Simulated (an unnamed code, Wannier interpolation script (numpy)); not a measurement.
# Is honeycomb As sheet capped with H on both sides topological?

Do the filled bands of honeycomb As sheet capped with H on both sides carry a topological index?

Calculated with the unnamed code; PBE, plane waves, spinors with spin–orbit coupling.

This is a report of a sequence of runs, with most program output left out.

## 1. The structure

The cell holds 4 atoms: 2 As and 2 H. Its edges and angles: a = 4.361 Å, b = 4.361 Å, c = 16.150 Å, α = 90.0°, β = 90.0°, γ = 120.0°. own sheet built from covalent radii, 13 A of vacuum; start for a relaxation. Vacuum lies along c.

 

## 2. Coarse relaxation

The built sheet is only a guess, so atoms and in-plane cell are relaxed first, cheaply: no spin–orbit coupling and a coarse mesh. The height of the cell is held.

Input file input.yaml:

```yaml
crystal:
  lattice:
    - [4.360931, 0.0, 0.0]
    - [-2.180465, 3.776677, 0.0]
    - [0.0, 0.0, 16.15]
  atoms:
    - { symbol: As, position: [0.33333333, 0.66666667, 0.50464396] }
    - { symbol: As, position: [0.66666667, 0.33333333, 0.49535604] }
    - { symbol: H, position: [0.33333333, 0.66666667, 0.59752322] }
    - { symbol: H, position: [0.66666667, 0.33333333, 0.40247678] }
kpoints:
  mp_grid: { grid: [5, 5, 1] }
scf:
  occupations: { method: fermi_dirac, width: 0.05 }
  max_iter: 100
hamiltonian:
  xc: pbe
relax:
  adjacent_minimum: "off"
  f_tol: 0.05
  max_steps: 40
  cell: { fix: [c, alpha, beta] }
```

On the command line:

```
$ dft run input.yaml --threads 4 --pin off --max-ram 10240MiB --backend cpu --events-out ev --progress --plain --runs-dir out
```

It took 2.6 s on 4 threads of Intel Xeon Platinum 8488C (Sapphire Rapids), shared host; peak memory 0.57 GiB.

Step by step:

| step | energy less that of the first step (eV) | largest force component (eV/Å) | pressure (GPa) | volume (Å³) |
| --- | --- | --- | --- | --- |
| 1 | 0.0000 | 1.0615 | 1.99 | 265.99 |
| 2 | -0.2209 | 0.5315 | 0.39 | 292.55 |
| 3 | -0.3026 | 0.0662 | -0.02 | 301.14 |
| 4 | -0.3030 | 0.0038 | 0.00 | 300.44 |
| 5* | -0.3090 | 0.0022 | 0.01 | 300.44 |

Relaxation steps marked * repeat the geometry before them on a plane-wave basis chosen anew for their cell, so energy and pressure can jump there.

The run keeps the 12 symmetry operations that it works with, so distortions that break them were not tested.

```
cell as run  before  after  change
      a (Å)   4.361  4.635  +6.3 %
      b (Å)   4.361  4.635  +6.3 %
```

The atoms that moved most (Å, along periodic axes as changes of fractional coordinates times the final cell, across vacuum about the mean position):

```csv
atom,dx,dy,dz,length
As2,0.000,0.000,0.082,0.082
As1,0.000,0.000,-0.082,0.082
H3,0.000,0.000,-0.051,0.051
H4,0.000,0.000,0.051,0.051
```

## 3. Relaxation

A finer mesh and a tighter force limit carry the relaxation on; a new start also renews the basis for the changed cell.

Input file input.yaml:

```yaml
crystal:
  lattice:
    - [4.6347499404, -3.068e-07, 0.0]
    - [-2.3173747045, 4.013811342, 0.0]
    - [0.0, 0.0, 16.15]
  atoms:
    - { symbol: As, position: [0.3333333333, 0.6666666667, 0.4995699858] }
    - { symbol: As, position: [0.6666666667, 0.3333333333, 0.5004300142] }
    - { symbol: H, position: [0.3333333333, 0.6666666667, 0.5943952957] }
    - { symbol: H, position: [0.6666666667, 0.3333333333, 0.4056047043] }
kpoints:
  mp_grid: { grid: [6, 6, 1] }
scf:
  occupations: { method: fermi_dirac, width: 0.05 }
  max_iter: 100
hamiltonian:
  xc: pbe
relax:
  adjacent_minimum: "off"
  f_tol: 0.01
  max_steps: 60
  cell: { fix: [c, alpha, beta] }
```

Wall time 1.3 s (4 threads); peak memory 0.59 GiB; 4.1 s of CPU time.

Little changed from the start: no atom moved by 0.005 Å and no cell edge by 0.1 %.

## 4. The state with spin–orbit coupling, the unnamed code

Spin–orbit coupling can change the order of the bands, so the run uses two-component states.

input.yaml, the sections that differ from step 3:

```yaml
kpoints:
  mp_grid: { grid: [5, 5, 1] }
  band_path:
    path:
      - [0.0, 0.0, 0.0]
      - [0.5, 0.0, 0.0]
      - [0.3333333333, 0.3333333333, 0.0]
      - [0.0, 0.0, 0.0]
    npoints: 15
scf:
  occupations: { method: fermi_dirac, width: 0.05 }
  n_extra_bands: 10
  max_iter: 120
magnetization:
  noncollinear: true
  spin_orbit: true
output:
  write_bands: true
  eigenvalues: true
checkpoint:
  write: ck
# crystal, hamiltonian: as in step 3
# relax: removed
```

Elapsed: 12 s, on 4 threads; peak memory 1.2 GiB; 45 s of CPU time.

Read from the output:

* Fermi energy: -1.406 eV
* gap, the smaller of mesh and path: 0.196 eV

The run, held to time reversal, converged; its Fermi energy lies at -1.41 eV on this program's zero.

## 5. Topological invariants

The run restarts from the converged density, follows the filled states over planes of the zone, and reads parities where the symmetry of the state allows it.

input.yaml, the sections that differ from step 4:

```yaml
kpoints:
  mp_grid: { grid: [5, 5, 1] }
checkpoint:
  read: ck
output:
  topological_invariants: true
# crystal, scf, hamiltonian, magnetization: as in step 4
```

Wall time 9.9 s (4 threads); peak memory 1.2 GiB; 36 s of CPU time.

Planes of the zone:

```
normal   place  result
    b3  centre   ν = 1
```

Odd-parity filled bands at the time-reversal-invariant points:

```csv
k,odd bands
"(0.0, 0.0, 0.0)",14
"(0.0, 0.5, 0.0)",16
"(0.5, 0.0, 0.0)",16
"(0.5, 0.5, 0.0)",16
```

The Z₂ index is 1: the filled bands are those of a quantum spin Hall system, with protected edge states across the direct gap.

## 6. What came out

* direct gap between filled and empty bands: open
* Z₂ index of the sheet: 1

What this shows: The Z₂ index is 1: the filled bands are those of a quantum spin Hall system, with protected edge states across the direct gap. Semilocal functionals can invert narrow gaps falsely.

[Logs and program files are shortened in this print: banners, set-up blocks, solver, clock and traceback lines can be left out without a mark of their own.]

[Logs are printed without paths, hosts, clocks, repeated set-up lines and the standing remarks that a program may print on its own settings, such as how far it seeks lower states.]

[Hosts, paths, dates, database ids (printed as entryN), source tags and the programs' standing remarks are cut or masked in the printed files.]

[Where a cell is said to come from a database of computed structures, the database is the Materials Project.]

[Lattice constants of own cells that a recipe calls measured were typed without a cited source.]
